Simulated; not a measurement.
# AgB (built on the sites of a database entry of InAg): cost and accuracy of phonon frequencies

Aim: how much do the phonons of AgB (built on the sites of a database entry of InAg) hang on the functional and the potentials, and what does each cost?

Main program and level: unnamed code; DFT PBEsol, scalar-relativistic, plane waves, PAW, in the first sound run; inputs show where later runs differ.

The structure was built from a prototype and need not be the compound's stable phase.

## Step 1: The structure

Symmetry: Pm-3m, No. 221, cubic system. Conventional cell: a = 3.045 Å, b = 3.045 Å, c = 3.045 Å, α = 90.00°, β = 90.00°, γ = 90.00°. Nearest to B lie 8 Ag at 2.64 Å. Nearest to Ag lie 8 B at 2.64 Å. Farther neighbours are not listed.

Structure file:

```cif
data_structure
_symmetry_space_group_name_H-M 'P 1'
_symmetry_Int_Tables_number 1
_cell_length_a 3.0448
_cell_length_b 3.0448
_cell_length_c 3.0448
_cell_angle_alpha 90.000
_cell_angle_beta 90.000
_cell_angle_gamma 90.000
_cell_volume 28.23
loop_
_atom_site_label
_atom_site_type_symbol
_atom_site_fract_x
_atom_site_fract_y
_atom_site_fract_z
_atom_site_occupancy
B1 B 0.50000 0.50000 0.50000 1
Ag2 Ag 0.00000 0.00000 0.00000 1
```

## Step 2: Coarse relaxation

The start is far from rest, so a relaxation with loose tolerances brings it close first.

File input.yaml:

```yaml
crystal:
  lattice:
    - [3.04475, 0.0, 0.0]
    - [0.0, 3.04475, 0.0]
    - [0.0, 0.0, 3.04475]
  atoms:
    - { symbol: B, position: [0.5, 0.5, 0.5] }
    - { symbol: Ag, position: [0.0, 0.0, 0.0] }
kpoints:
  mp_grid: { grid: [6, 6, 6] }
hamiltonian:
  xc: pbesol
scf:
  occupations: { method: gaussian, width: 0.1 }
output:
  forces: true
  stress: true
  eigenvalues: true
relax:
  adjacent_minimum: "off"
  f_tol: 0.05
  max_steps: 80
  cell: { stress_tol: 0.5 }
```

Run with:

```bash
dft run input.yaml --threads 4 --pin off --max-ram 14336MiB --backend cpu --events-out ev --progress --plain --runs-dir out
```

Numbers of over 12 decimals in the logs are rounded to 6 here.

The program printed:

```text
The last accepted step is kept in <dir> (removed where the run ends without a failure and the disk answers)
Engine: dft, aarch64-unknown-linux-gnu
Pseudopotentials: kind: paw
Pseudopotential: B, paw, valence charge 3, recommended cutoff 420 eV (normal), B.paw
Pseudopotential: Ag, paw, valence charge 19, recommended cutoff 420 eV (normal), Ag.paw
Functional definition: PBEsol
  exchange = pbesol_x
[...]
--- Relaxed structure (5 steps of the walk, 5 accepted, 1 SCFs on fresh bases) ---
  F+E_penalty+E_count = -7672.27637229 eV   max|allowed force component| = 2.301e-31 eV/Å   (the final SCF, on the basis selected at the relaxed cell)
  cell:  # Å, volume = 23.2591 Å³
    - [2.854505, 0, 0]
    - [0, 2.854505, 0]
    - [0, 0, 2.854505]
  atoms:
    - { symbol: B, position: [0.500000, 0.500000, 0.500000] }
    - { symbol: Ag, position: [0, 0, 0] }
[key lines of the parts left out:]
SCF converged after 6 iterations
Free energy (F): -7672.276372 eV
Fermi energy:    17.086253 eV
P = ⅓ Tr σ = -0.0553 GPa (-0.553 kbar)
```

It took 1.8 s on 4 threads of Arm Neoverse V1, shared host; peak memory 0.29 GiB.

The steps of the relaxation:

```csv
step,energy less that of the first step (eV),largest force component (eV/Å),pressure (GPa),volume (Å³)
1,0.0000,0.0000,-16.40,28.23
2,-0.2893,0.0000,-5.51,24.30
3,-0.3024,0.0000,4.14,22.70
4,-0.3087,0.0000,-0.65,23.36
5,-0.3090,0.0000,0.00,23.26
6*,-0.3070,0.0000,-0.06,23.26
```

Relaxation steps marked * repeat the geometry before them on a plane-wave basis chosen anew for their cell, so energy and pressure can jump there.

The run keeps the 48 symmetry operations that it works with, so distortions that break them were not tested.

```csv
"conventional cell, symmetrised",before,after,change
a (Å),3.045,2.855,-6.2 %
b (Å),3.045,2.855,-6.2 %
c (Å),3.045,2.855,-6.2 %
volume (Å³/atom),14.11,11.63,-17.6 %
```

The relaxed structure:

```xyz
2
Lattice="2.8545 0.0000 0.0000 0.0000 2.8545 0.0000 0.0000 0.0000 2.8545" Properties=species:S:1:pos:R:3 pbc="T T T"
B     1.4273    1.4273    1.4273
Ag    0.0000    0.0000    0.0000
```

This step gave:

```
pressure          : -0.05527 GPa
volume per atom   : 11.63 Å³
gap on the k-mesh : 0 eV
```

In this step the volume went from 14.11 to 11.63 Å³/atom.

## Step 3: Bringing the structure to rest

The cell and atoms are relaxed, since residual forces and stress would shift the frequencies.

input.yaml, the sections that differ from step 2:

```yaml
crystal:
  lattice:
    - [2.8545046699, 0.0, 0.0]
    - [0.0, 2.8545046699, 0.0]
    - [0.0, 0.0, 2.8545046699]
  atoms:
    - { symbol: B, position: [0.5, 0.5, 0.5] }
    - { symbol: Ag, position: [0.0, 0.0, 0.0] }
kpoints:
  mp_grid: { grid: [14, 14, 14] }
relax:
  adjacent_minimum: "off"
  f_tol: 0.005
  max_steps: 80
  cell: { stress_tol: 0.05 }
# hamiltonian, scf, output: as in step 2
```

The program printed:

```text
[...]
Crystal: 2 atoms, lattice volume = 23.259 Å³
Basis set: ecut = 420 eV, 461 PW (Γ), exchange–correlation on 40×40×40 points (8 copies of the dense FFT grid, shifted against one another)
Bands: 15, of which v1, the nominal top of the filled ones, is band 11 counted from 1 (10 counted from 0)
Symmetry: 48 space group operations
[...]
k-points: 120 of 2744
[...]
k-point 119: bands = [... 7 lower, 12.8257, 12.8257, 14.0888, 19.2939, 19.2939, 19.2939, 20.8933, 20.8933]
--- Relaxed structure (3 steps of the walk, 3 accepted, 1 SCFs on fresh bases) ---
[...]
cell:  # Å, volume = 23.4301 Å³
    - [2.861483, 0, 0.0]
    - [0, 2.861483, 0.0]
    - [0, 0.0, 2.861483]
  atoms:
    - { symbol: B, position: [0.500000, 0.500000, 0.500000] }
    - { symbol: Ag, position: [0, 0, 0] }
[key lines of the parts left out:]
SCF converged after 8 iterations
Free energy (F): -7672.288965 eV
Fermi energy:    16.727093 eV
P = ⅓ Tr σ = 0.0022 GPa (0.022 kbar)
```

Elapsed: 3 s, on 4 threads; peak memory 0.34 GiB.

Step by step:

```csv
step,energy less that of the first step (eV),largest force component (eV/Å),pressure (GPa),volume (Å³)
1,0.0000,0.0000,1.06,23.26
2,-0.0004,0.0000,-0.12,23.45
3,-0.0004,0.0000,0.00,23.43
4*,-0.0006,0.0000,0.00,23.43
```

Relaxation steps marked * repeat the geometry before them on a plane-wave basis chosen anew for their cell, so energy and pressure can jump there.

The run keeps the 48 symmetry operations that it works with, so distortions that break them were not tested.

```csv
"conventional cell, symmetrised",before,after,change
a (Å),2.855,2.861,+0.2 %
b (Å),2.855,2.861,+0.2 %
c (Å),2.855,2.861,+0.2 %
volume (Å³/atom),11.63,11.72,+0.7 %
```

Final coordinates:

```cif
data_structure
_symmetry_space_group_name_H-M 'P 1'
_symmetry_Int_Tables_number 1
_cell_length_a 2.8615
_cell_length_b 2.8615
_cell_length_c 2.8615
_cell_angle_alpha 90.000
_cell_angle_beta 90.000
_cell_angle_gamma 90.000
_cell_volume 23.43
loop_
_atom_site_label
_atom_site_type_symbol
_atom_site_fract_x
_atom_site_fract_y
_atom_site_fract_z
_atom_site_occupancy
B1 B 0.50000 0.50000 0.50000 1
Ag2 Ag 0.00000 0.00000 0.00000 1
```

This step gave:

```yaml
pressure: 0.002166 GPa
volume_per_atom: 11.72 Å³
```

In this step the volume went from 11.63 to 11.72 Å³/atom.

## Step 4: Tight relaxation

Phonons need a cell at rest on their own settings, so the relaxation is repeated with tight tolerances on forces and stress on the k mesh and occupations of the first response run.

File input.yaml:

```yaml
crystal:
  lattice:
    - [2.8614831554, 0.0, 0.0]
    - [0.0, 2.8614831554, 0.0]
    - [0.0, 0.0, 2.8614831554]
  atoms:
    - { symbol: B, position: [0.5, 0.5, 0.5] }
    - { symbol: Ag, position: [0.0, 0.0, 0.0] }
kpoints:
  mp_grid: { grid: [16, 16, 16] }
hamiltonian:
  xc: pbesol
scf:
  occupations: { method: methfessel_paxton, width: 0.2 }
output:
  forces: true
  stress: true
  eigenvalues: true
relax:
  adjacent_minimum: "off"
  f_tol: 0.001
  max_steps: 60
  cell: { stress_tol: 0.01 }
```

The program printed:

```text
[...]
Crystal: 2 atoms, lattice volume = 23.430 Å³
Basis set: ecut = 420 eV, 461 PW (Γ), exchange–correlation on 40×40×40 points (8 copies of the dense FFT grid, shifted against one another)
Bands: 15, of which v1, the nominal top of the filled ones, is band 11 counted from 1 (10 counted from 0)
Symmetry: 48 space group operations
[...]
k-points: 165 of 4096
[...]
k-point 164: bands = [... 7 lower, 12.8393, 12.8393, 14.0991, 19.3069, 19.3069, 19.3069, 20.9071, 20.9071]
--- Relaxed structure (3 steps of the walk, 3 accepted, 1 SCFs on fresh bases) ---
[...]
cell:  # Å, volume = 23.4162 Å³
    - [2.860920, 0, 0]
    - [0, 2.860920, 0.0]
    - [0, 0.0, 2.860920]
  atoms:
    - { symbol: B, position: [0.500000, 0.500000, 0.500000] }
    - { symbol: Ag, position: [0, 0, 0] }
[key lines of the parts left out:]
SCF converged after 4 iterations
Free energy (F): -7672.288166 eV
Fermi energy:    16.745522 eV
P = ⅓ Tr σ = -0.0004 GPa (-0.004 kbar)
```

The job ended after 3.3 s (4 threads; peak memory 0.36 GiB).

Little changed from the start: no atom moved by 0.005 Å and no cell edge by 0.1 %.

This step gave:

```yaml
pressure: -4.05e-4 GPa
volume_per_atom: 11.71 Å³
```

The forces vanish by symmetry and the pressure is 0.000 GPa, within the tolerances set. The cell now holds 11.71 Å³/atom.

## Step 5: Phonons at this level, cutoff 420 eV, level PBEsol, PAW

Phonons at the base level, against which the other rungs are read.

File input.yaml:

```yaml
crystal:
  lattice:
    - [2.8609203519, 0.0, 0.0]
    - [0.0, 2.8609203519, 0.0]
    - [0.0, 0.0, 2.8609203519]
  atoms:
    - { symbol: B, position: [0.5, 0.5, 0.5] }
    - { symbol: Ag, position: [0.0, 0.0, 0.0] }
kpoints:
  mp_grid: { grid: [16, 16, 16] }
hamiltonian:
  xc: pbesol
scf:
  occupations: { method: methfessel_paxton, width: 0.2 }
output:
  eigenvalues: true
phonons:
  method: dfpt
  qmesh: [2, 2, 2]
  temperatures: { t_max: 1000, t_step: 50 }
  qpath:
    path:
      - [[0.0, 0.0, 0.0], [0.0, 0.5, 0.0], [0.5, 0.5, 0.0], [0.0, 0.0, 0.0], [0.5, 0.5, 0.5], [0.0, 0.5, 0.0]]
      - [[0.5, 0.5, 0.5], [0.5, 0.5, 0.0]]
    npoints: 10
```

The program printed:

```text
[...]
Crystal: 2 atoms, lattice volume = 23.416 Å³
Basis set: ecut = 420 eV, 461 PW (Γ), exchange–correlation on 40×40×40 points (8 copies of the dense FFT grid, shifted against one another)
Bands: 15, of which v1, the nominal top of the filled ones, is band 11 counted from 1 (10 counted from 0)
Symmetry: 48 space group operations
k-points: 165 of 4096
[...]
SCF iter   1: F=—  HF=-7672.294778 eV  |F-HF|=—  |Δ(HF+E_count)|=         —  Δρ=1.05e-2  dr2=2.07e-2  ethr=1.77e-3  ⟨swp⟩=4.2  Hψ=10746  notcnv=0
[...]
SCF iter   7: F=-7672.288166 eV  HF=-7672.288166 eV  |F-HF|=0.00e0  |Δ(HF+E_count)|=  4.55e-12  S|Δr|=    0.00e0  Δρ=2.25e-8  dr2=6.82e-14  ethr=1.00e-12  ⟨swp⟩=5.0  Hψ=9130  notcnv=0
the search or the solves at the SCF's close seem to have found levels that the self-consistency loop had missed (the run counts 1). By its estimate they hold under 1e-12 electrons; where the run keeps them, the occupations were computed again with them
SCF 1 converged in 7 iterations: F = -7672.288166 eV  dr2 = 6.82e-14
[...]
SCF iter   2: F=-7672.288166 eV  HF=-7672.288166 eV  |F-HF|=3.64e-12  |Δ(HF+E_count)|=  4.96e-10  S|Δr|=    0.00e0  Δρ=1.11e-7  dr2=2.87e-12  ethr=1.00e-12  ⟨swp⟩=4.6  Hψ=8726  notcnv=0
SCF 2 converged in 2 iterations: F = -7672.288166 eV  dr2 = 2.87e-12
phonons: the bands overlap, so this run is a metal and interpolates without the dipole-dipole term. If the crystal is really an insulator or semiconductor, its LO-TO splitting is missing
NSCF: frozen V_eff on 165 k-points
[...]
DFPT response loops at q = (0, 0, 0) (fractional): preconditioner auto → Kerker (q_TF=auto, 2.700 Å⁻¹) (partly filled bands, converged f_vac=0.000); β = 1.00, the filter's whole step (`scf.mixing.beta` (0.50) is not read by the response loops under this deck's `scf.mixing.preconditioner`; to damp them name `kerker` or `kerker_dos`, under which they read `scf.mixing.beta`, and type it under 1.00, their step now; both keys bind the ground state too); Broyden in place of MSR1
[...]
SCF converged after 7 iterations
[...]
Free energy (F): -7672.288166 eV
[...]
Internal energy: -7672.288959 eV  (E = F + TS)
E sigma→0 (E₀):  -7672.288364 eV
Entropy (-TS):   0.000793 eV (0.396 meV/atom)
Fermi energy:    16.745522 eV
[...]
--- Band table (eV; the first three rows and the last of 165) ---
  k-point 0: bands = [... 7 lower, 11.9683, 11.9683, 11.9683, 18.5087, 18.5087, 18.5087, 25.4615, 29.0173]
  k-point 1: bands = [... 7 lower, 11.9093, 11.9093, 11.9722, 18.2189, 18.6179, 18.6179, 25.5923, 28.9546]
  k-point 2: bands = [... 7 lower, 11.7487, 11.7487, 11.9833, 17.4833, 18.9272, 18.9272, 25.8655, 28.7753]
  k-point 164: bands = [... 7 lower, 12.8393, 12.8393, 14.0991, 19.3069, 19.3069, 19.3069, 20.9071, 20.9071]
--- Phonons (Γ-DFPT): 2 representative perturbations + reference (Σ response iterations 7) ---
  ASR residual: 9.016e-6 → 0.000e0 eV/Å²; symmetrization residual: 9.529e-7 eV/Å²
  ASR residual per site (eV/Å²): 2.81e-7 9.02e-6
  Γ frequencies (cm⁻¹): 0.00 0.00 0.00 187.54 187.54 187.54
--- Phonons (arbitrary-q DFPT): 4 irreducible q on the 2×2×2 mesh ---
  q = [0.0000, 0.0000, 0.0000] (star 1, of the zone-centre solve; hermiticity 1.50e-6, symmetrization 5.98e-12): -0.00 0.00 0.00 187.54 187.54 187.54
  q = [0.0000, 0.0000, -0.5000] (star 3, 4 solved perturbations in 2268 linear systems a pass and spin channel, the states on 729 of 4096 k-point pairs; hermiticity 5.02e-9, symmetrization 1.31e-9): 40.08 40.08 168.10 187.79 187.79 274.45
[...]
q = [-0.5000, -0.5000, -0.5000] (star 1, 2 solved perturbations on 405 of 4096 k-point pairs; hermiticity 9.99e-10, symmetrization 4.99e-10): -141.74 -141.74 -141.74 148.66 148.66 148.66
  sum rule: each row above includes the acoustic sum rule's correction from the zone centre's row sums; it moved no ω² by more than (0.15 cm⁻¹)²
  mesh force constants: q→R imaginary residual 2.07e-17; ASR residual 9.016e-6 → 0.000e0 eV/Å²; symmetrization residual 7.105e-15 eV/Å²
  interpolated dispersion: 62 rows × 6 modes
  density of states and harmonic sums: on the 22×22×22 q-mesh, interpolated from the force constants of a 2×2×2 supercell (no non-analytic term)
  largest difference from the sums on the solved wave vectors: F 2.06e-1 eV, S 2.91e-4 and C_V 8.62e-5 eV/K
  zero-point energy: 0.049818 eV/cell   skipped modes (ω ≤ 0): 220, of them read as no rigid motion or as one in doubt: 217 (5.168e-1 modes/cell left out, lowest -141.74 cm⁻¹)   left out of the sums: 8.62e-2 of the cell's modes: C_V's classical limit lies that fraction below 3 k_B per atom; for a crystal, a wire or a layer, F and S can be off by more, and a phonons.interpolated_qmesh denser along its periods is the remedy for the sampling
```

The job ended after 49 s (4 threads; peak memory 0.92 GiB; 3.1 min of CPU time).

Reading the cycles: dr2 is the Hartree energy of the density residual (eV), the measure of convergence; HF is the Harris–Foulkes estimate of the energy, which meets the free energy F at convergence.

This step gave:

```
sum-rule residual before enforcement                    : 9.02e-6 eV/Å²
lowest frequency on the path                            : -141.7 cm⁻¹
point group                                             : m-3m
highest frequency on the path or at a solved wavevector : 274.4 cm⁻¹
highest optical mode at the zone centre (no LO-TO term) : 187.5 cm⁻¹
lowest optical zone-centre mode                         : 187.5 cm⁻¹
lowest mode on the q mesh (acoustic modes at Γ apart)   : -141.7 cm⁻¹
```

Patterns of degenerate modes are one choice out of their space. Modes at Γ, with each element's share of the kinetic energy:

```csv
mode,frequency (cm⁻¹),symmetry,B %,Ag %
1,0.0,acoustic,9,91
2,0.0,acoustic,9,91
3,0.0,acoustic,9,91
4,187.5,T1u,91,9
5,187.5,T1u,91,9
6,187.5,T1u,91,9
```

Displacements in mode 4 (187.5 cm⁻¹), the largest set to 1:
```
B1   1.00  0.50  0.01
Ag2 -0.10 -0.05  0.00
```

Interpolated from a 2×2×2 q mesh, rough between the solved points. The phonon branches at the labelled points (cm⁻¹):

```csv
point,branch 1,branch 2,branch 3,branch 4,branch 5,branch 6
Γ,0,0,0,188,188,188
halfway,29,29,120,188,188,234
X,40,40,168,188,188,274
halfway,56,63,91,221,223,247
M,-54,-54,68,236,236,250
halfway,46,65,107,205,214,230
Γ,0,0,0,188,188,188
halfway,64,82,82,204,204,210
R,-142,-142,-142,149,149,149
halfway,-37,70,114,163,206,215
X,40,40,168,188,188,274
jump to R,-142,-142,-142,149,149,149
halfway,-95,-95,116,146,191,191
M,-54,-54,68,236,236,250
```

The phonon branches as a text plot (rows in cm⁻¹):

```
    266 |     *****                                    ***
    248 |    *     ** ****                            *         *
    231 |   *       **********                       *         **
    214 |  *      **       *****     ****           * **      *
    196 |**    ****          ***** **** ****       *  ****   *
    179 |******                  **      **       ** *      *
    162 |      ***                         ***   ** *   ** *
    144 |    **                             *******    *  ** *
    127 |   *     *                                *  *     *
    110 |          *         **                     *        *
     92 |                  **  *     **              *      * *
     75 |  *        *  ** *         *  ****         * *        **
     58 | *       *****  ********    ** *  *      *    *
     40 |    ******  *   **  ** ** **                 ****
     23 |* **                  *** *                 *
      6 |**                      **                *
    -12 |                *               **
    -29 |             *                             *
    -46 |              **
    -64 |                                          *       *  ***
    -81 |                                  **     *
    -98 |                                        **          *
   -116 |                                   *    *         **
   -133 |                                    ****         *
         Γ      X      M          Γ            R        X|R     M
```

Acoustic zeros apart, the lowest mode solved is imaginary, 141.7i cm⁻¹, so the energy falls along it.

## Step 6: Relaxation at the next level, cutoff 420 eV, level LDA, PAW

LDA is the simplest rung. It overbinds, so a smaller cell is to be expected. The cell is relaxed at this level first, starting from the base cell; the level goes from PBEsol, PAW to LDA, PAW.

This step: DFT LDA, scalar-relativistic, plane waves, PAW.

input.yaml, the sections that differ from step 5:

```yaml
hamiltonian:
  xc: lda
output:
  forces: true
  stress: true
  eigenvalues: true
relax:
  adjacent_minimum: "off"
  f_tol: 0.001
  max_steps: 60
  cell: { stress_tol: 0.01 }
# crystal, kpoints, scf: as in step 5
# phonons: removed
```

The program printed:

```text
[...]
Crystal: 2 atoms, lattice volume = 23.416 Å³
Basis set: ecut = 420 eV, 461 PW (Γ)
Bands: 15, of which v1, the nominal top of the filled ones, is band 11 counted from 1 (10 counted from 0)
Symmetry: 48 space group operations
[...]
k-points: 165 of 4096
[...]
k-point 164: bands = [... 7 lower, 13.2971, 13.2971, 14.7474, 19.9018, 19.9018, 19.9018, 21.4382, 21.4382]
--- Relaxed structure (5 steps of the walk, 5 accepted, 2 SCFs on fresh bases) ---
[...]
cell:  # Å, volume = 22.6950 Å³
    - [2.831241, 0, 0]
    - [0, 2.831241, 0]
    - [0, 0, 2.831241]
  atoms:
    - { symbol: B, position: [0.5, 0.5, 0.5] }
    - { symbol: Ag, position: [0, 0, 0] }
[key lines of the parts left out:]
SCF converged after 3 iterations
Free energy (F): -7605.233646 eV
Fermi energy:    17.315802 eV
P = ⅓ Tr σ = -0.0002 GPa (-0.002 kbar)
```

Wall time 6.5 s (4 threads); peak memory 0.36 GiB.

Relaxation path:

```csv
step,energy less that of the first step (eV),largest force component (eV/Å),pressure (GPa),volume (Å³)
1,0.0000,0.0000,-4.72,23.42
2,-0.0110,0.0000,1.04,22.56
3,-0.0114,0.0000,-0.06,22.71
4,-0.0114,0.0000,0.00,22.70
5*,-0.0109,0.0000,-0.02,22.70
6,-0.0109,0.0000,0.00,22.70
7*,-0.0109,0.0000,0.00,22.70
```

Relaxation steps marked * repeat the geometry before them on a plane-wave basis chosen anew for their cell, so energy and pressure can jump there.

The run keeps the 48 symmetry operations that it works with, so distortions that break them were not tested.

```csv
"conventional cell, symmetrised",before,after,change
a (Å),2.861,2.831,-1.0 %
b (Å),2.861,2.831,-1.0 %
c (Å),2.861,2.831,-1.0 %
volume (Å³/atom),11.71,11.35,-3.1 %
```

The relaxed structure:

```cif
data_structure
_symmetry_space_group_name_H-M 'P 1'
_symmetry_Int_Tables_number 1
_cell_length_a 2.8312
_cell_length_b 2.8312
_cell_length_c 2.8312
_cell_angle_alpha 90.000
_cell_angle_beta 90.000
_cell_angle_gamma 90.000
_cell_volume 22.70
loop_
_atom_site_label
_atom_site_type_symbol
_atom_site_fract_x
_atom_site_fract_y
_atom_site_fract_z
_atom_site_occupancy
B1 B 0.50000 0.50000 0.50000 1
Ag2 Ag 0.00000 0.00000 0.00000 1
```

Numbers from this step:

```
pressure        : -1.69e-4 GPa
volume per atom : 11.35 Å³
```

The volume is 11.35 Å³/atom, -3.1 % against the base level.

The cell shrank by 3.1 % in volume.

[end of part 1 of 3]

[Logs are printed without paths, hosts, clocks, repeated set-up lines and the standing remarks that a program may print on its own settings, such as how far it seeks lower states.]

[Hosts, paths, dates, database ids (printed as entryN), source tags and the programs' standing remarks are cut or masked in the printed files.]
